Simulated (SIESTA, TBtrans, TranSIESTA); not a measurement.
**W chain with one bond drawn out by 0.9 Å: electron transport**

How does W chain with one bond drawn out by 0.9 Å carry current as the voltage rises? The current runs along the third cell vector; the first and last atoms are layers of the leads.

Method: PBE, numerical atomic orbitals (DZP), PseudoDojo norm-conserving files converted to PSML; Green functions with half-infinite leads, in the first sound run; inputs show where later runs differ, in SIESTA 5.4.2, TranSIESTA 5.4.2 and TBtrans 5.4.2.

Most raw output is cut from this account.

### 1. Set-up

The cell holds 12 atoms: 12 W. Its edges and angles: a = 9.000 Å, b = 9.000 Å, c = 27.900 Å, α = 90.0°, β = 90.0°, γ = 90.0°. Regions: left electrode layer, 4 atoms (4 W); scattering region, 4 atoms (4 W); right electrode layer, 4 atoms (4 W). Vacuum lies along a and b. The structure's axis is c.

Coordinates:

```cif
data_structure
_symmetry_space_group_name_H-M 'P 1'
_symmetry_Int_Tables_number 1
_cell_length_a 9.0000
_cell_length_b 9.0000
_cell_length_c 27.9000
_cell_angle_alpha 90.000
_cell_angle_beta 90.000
_cell_angle_gamma 90.000
_cell_volume 2259.90
loop_
_atom_site_label
_atom_site_type_symbol
_atom_site_fract_x
_atom_site_fract_y
_atom_site_fract_z
_atom_site_occupancy
W1 W 0.50000 0.50000 0.04032 1
W2 W 0.50000 0.50000 0.12097 1
W3 W 0.50000 0.50000 0.20161 1
W4 W 0.50000 0.50000 0.28226 1
W5 W 0.50000 0.50000 0.36290 1
W6 W 0.50000 0.50000 0.44355 1
W7 W 0.50000 0.50000 0.55645 1
W8 W 0.50000 0.50000 0.63710 1
W9 W 0.50000 0.50000 0.71774 1
W10 W 0.50000 0.50000 0.79839 1
W11 W 0.50000 0.50000 0.87903 1
W12 W 0.50000 0.50000 0.95968 1
```

### 2. Bulk run of the lead

The half-infinite leads enter through self-energies, which come from the Hamiltonian of one bulk principal layer. This run also gives the lead's Fermi level, to which the junction is matched.

ELEC.fdf reads:

```
SystemLabel ELEC
NumberOfAtoms 4
NumberOfSpecies 1
%block ChemicalSpeciesLabel
  1 74 W
%endblock ChemicalSpeciesLabel
LatticeConstant 1.0 Ang
%block LatticeVectors
  9.000000 0.000000 0.000000
  0.000000 9.000000 0.000000
  0.000000 0.000000 9.000000
%endblock LatticeVectors
AtomicCoordinatesFormat Ang
%block AtomicCoordinatesAndAtomicSpecies
  4.500000 4.500000 1.125000 1
  4.500000 4.500000 3.375000 1
  4.500000 4.500000 5.625000 1
  4.500000 4.500000 7.875000 1
%endblock AtomicCoordinatesAndAtomicSpecies
XC.Functional GGA
XC.Authors PBE
PAO.BasisSize DZP
PAO.EnergyShift 0.01 Ry
PAO.SplitNorm 0.15
Mesh.Cutoff 300 Ry
ElectronicTemperature 300 K
Spin non-polarized
MaxSCFIterations 200
SCF.MustConverge true
SCF.DM.Tolerance 0.0001
SCF.H.Tolerance 0.001 eV
SCF.Mixer.Method Pulay
SCF.Mixer.Weight 0.1
SCF.Mixer.History 10
WriteMullikenPop 1
%block kgrid.MonkhorstPack
  1 0 0 0.0
  0 1 0 0.0
  0 0 34 0.0
%endblock kgrid.MonkhorstPack
Diag.ParallelOverK true
TS.HS.Save true
```

The run is started by

```bash
> OMP_NUM_THREADS=1 mpirun -n 2 siesta ELEC.fdf > main.lead.out
```

Run time: 11 s. Hardware: 2 MPI ranks of Intel Xeon Platinum 8559C (Emerald Rapids), shared host; peak memory 0.46 GiB.

This step gave:

- free energy: -8226.6906 eV
- Fermi energy: -3.545 eV
- orbitals: 76
- largest coupling past the next principal layer: 0 eV

SIESTA lists orbital radii in bohr. The longest on the lead's atoms, 6.68 bohr, is 3.54 Å, so two such orbitals overlap up to 7.07 Å; the nearest atoms of layers two apart are 11.25 Å apart. The projectors of the pseudopotentials let the Hamiltonian reach a little farther than the overlap.

A principal layer may touch only the next one. The stored Hamiltonian has no element past the next layer.

### 3. The junction at zero bias

This step: PBE, numerical atomic orbitals (DZP), PseudoDojo norm-conserving files converted to PSML; open system by non-equilibrium Green functions (TranSIESTA 5.4.2).

The scattering region is made self-consistent with the leads attached; the density comes from a contour in the complex plane, and the charge is free to flow in or out.

DEV.fdf reads:

```
SystemLabel DEV
NumberOfAtoms 12
NumberOfSpecies 1
%block ChemicalSpeciesLabel
  1 74 W
%endblock ChemicalSpeciesLabel
LatticeConstant 1.0 Ang
%block LatticeVectors
  9.000000 0.000000 0.000000
  0.000000 9.000000 0.000000
  0.000000 0.000000 27.900000
%endblock LatticeVectors
AtomicCoordinatesFormat Ang
%block AtomicCoordinatesAndAtomicSpecies
  4.500000 4.500000 1.125000 1
  4.500000 4.500000 3.375000 1
  4.500000 4.500000 5.625000 1
  4.500000 4.500000 7.875000 1
  4.500000 4.500000 10.125000 1
  4.500000 4.500000 12.375000 1
  4.500000 4.500000 15.525000 1
  4.500000 4.500000 17.775000 1
  4.500000 4.500000 20.025000 1
  4.500000 4.500000 22.275000 1
  4.500000 4.500000 24.525000 1
  4.500000 4.500000 26.775000 1
%endblock AtomicCoordinatesAndAtomicSpecies
XC.Functional GGA
XC.Authors PBE
PAO.BasisSize DZP
PAO.EnergyShift 0.01 Ry
PAO.SplitNorm 0.15
Mesh.Cutoff 300 Ry
ElectronicTemperature 300 K
Spin non-polarized
MaxSCFIterations 200
SCF.MustConverge true
SCF.DM.Tolerance 0.002
SCF.H.Tolerance 0.03 eV
TS.SCF.DM.Tolerance 0.0001
TS.SCF.H.Tolerance 2.205e-04 Ry
SCF.Mixer.Method Pulay
SCF.Mixer.Weight 0.1
SCF.Mixer.History 10
WriteMullikenPop 1
%block kgrid.MonkhorstPack
  1 0 0 0.0
  0 1 0 0.0
  0 0 6 0.0
%endblock kgrid.MonkhorstPack
%block TS.Elecs
  Left
  Right
%endblock TS.Elecs
%block TS.Elec.Left
  HS ELEC.TSHS
  chemical-potential Left
  semi-inf-direction -A3
  electrode-position 1
  bulk true
  Eta 0.0001 eV
  Out-of-core true
  tbt.Out-of-core false
%endblock TS.Elec.Left
%block TS.Elec.Right
  HS ELEC.TSHS
  chemical-potential Right
  semi-inf-direction +A3
  electrode-position end -1
  bulk true
  Eta 0.0001 eV
  Out-of-core true
  tbt.Out-of-core false
%endblock TS.Elec.Right
%block TS.ChemPots
  Left
  Right
%endblock TS.ChemPots
%block TS.ChemPot.Left
  mu V/2
  contour.eq
    begin
      C-Left
      T-Left
    end
%endblock TS.ChemPot.Left
%block TS.Contour.C-Left
  part circle
  from -100.0 eV + V/2 to -10 kT + V/2
  points 40
  method g-legendre
%endblock TS.Contour.C-Left
%block TS.Contour.T-Left
  part tail
  from prev to inf
  points 10
  method g-fermi
%endblock TS.Contour.T-Left
%block TS.ChemPot.Right
  mu -V/2
  contour.eq
    begin
      C-Right
      T-Right
    end
%endblock TS.ChemPot.Right
%block TS.Contour.C-Right
  part circle
  from -100.0 eV - V/2 to -10 kT - V/2
  points 40
  method g-legendre
%endblock TS.Contour.C-Right
%block TS.Contour.T-Right
  part tail
  from prev to inf
  points 10
  method g-fermi
%endblock TS.Contour.T-Right
TS.Elecs.Neglect.Principal true
TS.Contours.Eq.Pole 2.5 eV
%block TS.Contours.nEq
  neq
%endblock TS.Contours.nEq
%block TS.Contour.nEq.neq
  part line
  from -|V|/2 - 5 kT to |V|/2 + 5 kT
  delta 0.02 eV
  method mid-rule
%endblock TS.Contour.nEq.neq
SaveElectrostaticPotential true
DM.UseSaveDM true
SolutionMethod transiesta
TS.Voltage 0 eV
TS.SCF.dQ.Converge false
TS.Contours.nEq.Eta 0.005 eV
```

The run is started by

```bash
> OMP_NUM_THREADS=1 mpirun -n 2 siesta DEV.fdf > main.scf0.out
```

Wall time 61 s (2 MPI ranks); peak memory 0.77 GiB.

This step gave:

```yaml
orbitals: 228
excess_charge_of_the_open_region: 0.00616 e
```

The open region is not held to a fixed charge; it ends 0.0062 electron over neutrality, which is small. The largest force on an atom between the electrode layers and over 3 Å from them is 1.2 eV/Å, so this geometry lies well off its minimum at this level.

### 4. Transmission at zero bias

This step: PBE, numerical atomic orbitals (DZP), PseudoDojo norm-conserving files converted to PSML; open system by non-equilibrium Green functions (TBtrans 5.4.2).

With the Hamiltonian fixed, the transmission follows on an energy grid along the real axis; no further self-consistency is needed.

TBT.fdf reads:

```
TS.Voltage 0 eV
%block TBT.k
  1 0 0 0.0
  0 1 0 0.0
  0 0 1 0.0
%endblock TBT.k
%block TBT.Contour.line
  from -2.0125 eV to 2.0125 eV
  delta 0.025 eV
  method mid-rule
%endblock TBT.Contour.line
TBT.T.Bulk true
TBT.DOS.Gf true
TBT.T.Eig 3
TBT.Elecs.Eta 0.0001 eV
TBT.DOS.A true
TBT.Current.Orb true
%include DEV.fdf
```

The run is started by

```bash
> OMP_NUM_THREADS=1 mpirun -n 2 tbtrans TBT.fdf > main.tbt0.out
```

The job ended after 4.9 s (2 MPI ranks; peak memory 0.18 GiB).

Numbers from this step:

| Property | Result |
| --- | --- |
| transmission at the Fermi level | 2.016 |
| open channels of the lead | 5.998 |
| conductance | 2.013 G₀ |
| thermopower | 0.2192 μV/K |

One spin. The transmission by energy, zero at the Fermi level:

energy (eV), transmission and a bar from the least value:
```
   -2.000       1.18 
   -1.900       1.21 #
   -1.800       1.24 ##
   -1.700       1.28 ####
   -1.600       1.31 #####
   -1.500       1.34 ######
   -1.400       1.37 #######
   -1.300       1.40 ########
   -1.200       1.43 #########
   -1.100       1.46 ##########
   -1.000       1.48 ###########
   -0.900       1.50 ############
   -0.800       1.53 #############
   -0.700       1.56 ##############
   -0.600       1.62 ################
   -0.500       1.70 ###################
   -0.400       1.80 ######################
   -0.300       1.90 ##########################
   -0.200       1.98 #############################
   -0.100       2.01 ##############################
   -0.025       2.02 ##############################
    0.000       2.02 ##############################
    0.100       2.00 #############################
    0.200       1.98 #############################
    0.300       1.95 ############################
    0.400       1.94 ###########################
    0.500       1.92 ###########################
    0.600       1.91 ##########################
    0.700       1.91 ##########################
    0.800       1.91 ##########################
    0.900       1.91 ##########################
    1.000       1.91 ##########################
    1.100       1.92 ###########################
    1.200       1.93 ###########################
    1.300       1.94 ###########################
    1.400       1.95 ############################
    1.500       1.95 ############################
    1.600       1.96 ############################
    1.700       1.96 ############################
    1.800       1.93 ###########################
    1.900       1.91 ##########################
    2.000       1.85 ########################
```

Mulliken DOS an atom, one spin over height of the atomic layer and energy from the Fermi level.

Ten even steps from '_' (0.27 states/eV) to '@' (2.02 states/eV), each cell a mean:
```
........
%%::::%%
@@----@@
%%----%%
**====**
========
::++++::
..++++..
__****__
__####__
__%%%%__
--@@@@--
**@@@@**
%%####%%
++====++
__::::__
__::::__
__::::__
..::::..
..::::..
::::::::
::::::::
```
Columns: height of the atomic layer (Å) from 10.1 to 17.8 (not evenly spaced); rows upwards: energy from the Fermi level (eV) from -2 to 2.

One spin. Table of open channels of the lead by energy, zero at the Fermi level:

```
energy (eV)  open channels of the lead
     -2.000                       4.00
     -1.900                       4.00
     -1.800                       4.00
     -1.700                       4.00
     -1.600                       4.00
     -1.500                       4.00
     -1.400                       4.00
     -1.300                       4.00
     -1.200                       4.00
     -1.100                       4.00
     -1.000                       4.00
     -0.900                       4.00
     -0.800                       4.00
     -0.700                       5.99
     -0.600                       6.00
     -0.500                       6.00
     -0.400                       6.00
     -0.300                       6.00
     -0.200                       6.00
     -0.100                       6.00
      0.000                       6.00
      0.100                       6.00
      0.200                       6.00
      0.300                       6.00
      0.400                       6.00
      0.500                       6.00
      0.600                       6.00
      0.700                       6.00
      0.800                       6.00
      0.900                       6.00
      1.000                       6.00
      1.100                       6.00
      1.200                       6.00
      1.300                       6.00
      1.400                       6.00
      1.500                       6.00
      1.600                       6.00
      1.700                       6.00
      1.800                       5.99
      1.900                       4.00
      2.000                       4.00
```

One spin; device region. Density of states, device against energy, zero at the Fermi level; read off at these points:

energy (eV), density of states, device (states/eV) and a bar from the least value:
```
    -2.00       2.96 ######
    -1.90       2.93 ######
    -1.80       2.87 ######
    -1.70       2.79 #####
    -1.60       2.69 #####
    -1.50       2.59 ####
    -1.40       2.48 ###
    -1.30       2.38 ###
    -1.20       2.27 ##
    -1.10       2.17 #
    -1.00       2.08 #
    -0.90       2.00 
    -0.80       1.92 
    -0.70       3.43 #########
    -0.60       5.48 #####################
    -0.50       6.53 ###########################
    -0.40       6.96 ##############################
    -0.38       6.97 ##############################
    -0.30       6.83 #############################
    -0.20       6.34 ##########################
    -0.10       5.69 ######################
     0.00       5.04 ###################
     0.10       4.48 ###############
     0.20       4.06 #############
     0.30       3.77 ###########
     0.40       3.62 ##########
     0.50       3.56 ##########
     0.60       3.59 ##########
     0.70       3.69 ###########
     0.80       3.84 ###########
     0.90       4.04 #############
     1.00       4.27 ##############
     1.10       4.53 ###############
     1.20       4.81 #################
     1.30       5.12 ###################
     1.40       5.44 #####################
     1.50       5.75 #######################
     1.60       6.00 ########################
     1.65       6.05 #########################
     1.70       5.98 ########################
     1.80       4.52 ###############
     1.90       2.18 ##
     2.00       2.24 ##
```

The eigenchannel transmission by energy, zero at the Fermi level:

```
energy (eV)  channel 1  channel 2 = channel 3
     -2.000      0.957                 0.0948
     -1.900      0.964                  0.104
     -1.800      0.969                  0.114
     -1.700      0.973                  0.124
     -1.600      0.976                  0.134
     -1.500      0.978                  0.145
     -1.400      0.980                  0.155
     -1.300      0.981                  0.165
     -1.200      0.982                  0.176
     -1.100      0.982                  0.186
     -1.000      0.983                  0.196
     -0.900      0.984                  0.205
     -0.800      0.984                  0.215
     -0.700      0.985                  0.224
     -0.600      0.986                  0.234
     -0.500      0.987                  0.242
     -0.400      0.988                  0.251
     -0.300      0.989                  0.260
     -0.200      0.990                  0.268
     -0.100      0.992                  0.276
      0.000      0.993                  0.283
      0.100      0.994                  0.291
      0.200      0.995                  0.298
      0.300      0.996                  0.306
      0.400      0.997                  0.313
      0.500      0.998                  0.320
      0.600      0.998                  0.328
      0.700      0.999                  0.335
      0.800      0.999                  0.342
      0.900      1.000                  0.350
      1.000      1.000                  0.357
      1.100      1.000                  0.365
      1.200      1.000                  0.373
      1.300      1.000                  0.381
      1.400      1.000                  0.389
      1.500      1.000                  0.396
      1.600      0.999                  0.403
      1.700      0.999                  0.408
      1.800      0.999                  0.410
      1.900      1.000                  0.404
      2.000      1.000                  0.380
```

The conductance is 2.01 G0. The largest eigenchannels at the Fermi level pass 0.99, 0.28 and 0.28; of T(E_F) = 2.02, 0.46 runs in channels that were not listed. By hand: With G0 = 2e²/h = 77.48 µS, G = 2.01 × 77.48 µS = 156 µS, a resistance of 6.41 kΩ.

### 5. Self-consistent junction under bias, bias -0.3 V

This step: PBE, numerical atomic orbitals (DZP), PseudoDojo norm-conserving files converted to PSML; open system by non-equilibrium Green functions (TranSIESTA 5.4.2).

The lower lead's level is set to -0.15 eV and the upper one's to +0.15 eV. The run starts from the density of the voltage before, since a large jump in bias often fails to converge.

DEV.fdf, as its differences from that of step 3:

```diff
@@ -35,3 +35,3 @@
 Spin non-polarized
-MaxSCFIterations 200
+MaxSCFIterations 120
 SCF.MustConverge true
@@ -40,6 +40,6 @@
 TS.SCF.DM.Tolerance 0.0001
-TS.SCF.H.Tolerance 2.205e-04 Ry
+TS.SCF.H.Tolerance 3.675e-04 Ry
 SCF.Mixer.Method Pulay
 SCF.Mixer.Weight 0.1
-SCF.Mixer.History 10
+SCF.Mixer.History 4
 WriteMullikenPop 1
@@ -132,3 +132,3 @@
 SolutionMethod transiesta
-TS.Voltage 0 eV
+TS.Voltage -0.3 eV
 TS.SCF.dQ.Converge false
```

The run is started by

```bash
> OMP_NUM_THREADS=1 mpirun -n 2 siesta DEV.fdf > main.scf-0.3.out
```

The job ended after 59 s (2 MPI ranks; peak memory 0.75 GiB).

Numbers from this step:

- excess charge of the open region: 0.00562 e

Electrostatic, mean over the points within 1.5 Å of the atoms' projections. The potential energy less that at 0 V, bias -0.3 V by z:

```
z (Å)  potential energy less that at 0 V, bias -0.3 V (eV)
    0                                               -0.150
    1                                               -0.147
    2                                               -0.144
    3                                               -0.141
    4                                               -0.138
    5                                               -0.137
    6                                               -0.137
    7                                               -0.143
    8                                               -0.154
    9                                               -0.141
   10                                               -0.127
   11                                              -0.0864
   12                                               -0.137
   13                                               -0.113
   14                                              0.00224
   15                                                0.120
   16                                                0.126
   17                                               0.0852
   18                                                0.123
   19                                                0.139
   20                                                0.151
   21                                                0.140
   22                                                0.136
   23                                                0.137
   24                                                0.139
   25                                                0.142
   26                                                0.145
   27                                                0.148
```

The open region is not held to a fixed charge; it ends 0.0056 electron over neutrality, which is small.

### 6. Transmission and current under bias, bias -0.3 V

This step: PBE, numerical atomic orbitals (DZP), PseudoDojo norm-conserving files converted to PSML; open system by non-equilibrium Green functions (TBtrans 5.4.2).

The transmission is formed anew from the Hamiltonian under bias, and the current is its integral weighted by the difference of the leads' Fermi functions.

TBT.fdf, as its differences from that of step 4:

```diff
@@ -1,2 +1,2 @@
-TS.Voltage 0 eV
+TS.Voltage -0.3 eV
 %block TBT.k
```

The run is started by

```bash
> OMP_NUM_THREADS=1 mpirun -n 2 tbtrans TBT.fdf > main.tbt-0.3.out
```

Run time: 4.9 s. Hardware: 2 MPI ranks; peak memory 0.19 GiB.

Numbers from this step:

* transmission at the Fermi level: 1.992
* current: -4.61e-5 A, both spins

One spin; bias -0.3 V. Table of transmission by energy, zero at the mean Fermi level:

```
energy (eV)  transmission
     -2.000          1.18
     -1.900          1.21
     -1.800          1.24
     -1.700          1.28
     -1.600          1.31
     -1.500          1.34
     -1.400          1.37
     -1.300          1.40
     -1.200          1.43
     -1.100          1.45
     -1.000          1.48
     -0.900          1.50
     -0.800          1.53
     -0.700          1.55
     -0.600          1.57
     -0.500          1.68
     -0.400          1.79
     -0.300          1.89
     -0.200          1.95
     -0.100          1.99
     -0.025          1.99
      0.000          1.99
      0.100          1.98
      0.200          1.96
      0.300          1.94
      0.400          1.93
      0.500          1.92
      0.600          1.91
      0.700          1.91
      0.800          1.91
      0.900          1.91
      1.000          1.92
      1.100          1.92
      1.200          1.93
      1.300          1.94
      1.400          1.95
      1.500          1.95
      1.600          1.95
      1.700          1.90
      1.800          1.89
      1.900          1.83
      2.000          1.62
```

The current is -46.1 μA for both spins, so I/V is 1.98 G0. TBtrans prints one spin, half of that. By hand: Landauer's sum over the window from -0.15 to 0.15 eV: T at five even points is 1.98, 1.99, 1.99, 1.98, 1.97, Simpson's rule gives a mean of 1.99, and I ≈ 77.48 µS × 1.99 × -0.3 V = -46.2 μA, with sharp Fermi edges.

[end of part 1 of 3]

[Logs are printed without paths, hosts, clocks, repeated set-up lines and the standing remarks that a program may print on its own settings, such as how far it seeks lower states.]

[Hosts, paths, dates, database ids (printed as entryN), source tags and the programs' standing remarks are cut or masked in the printed files.]
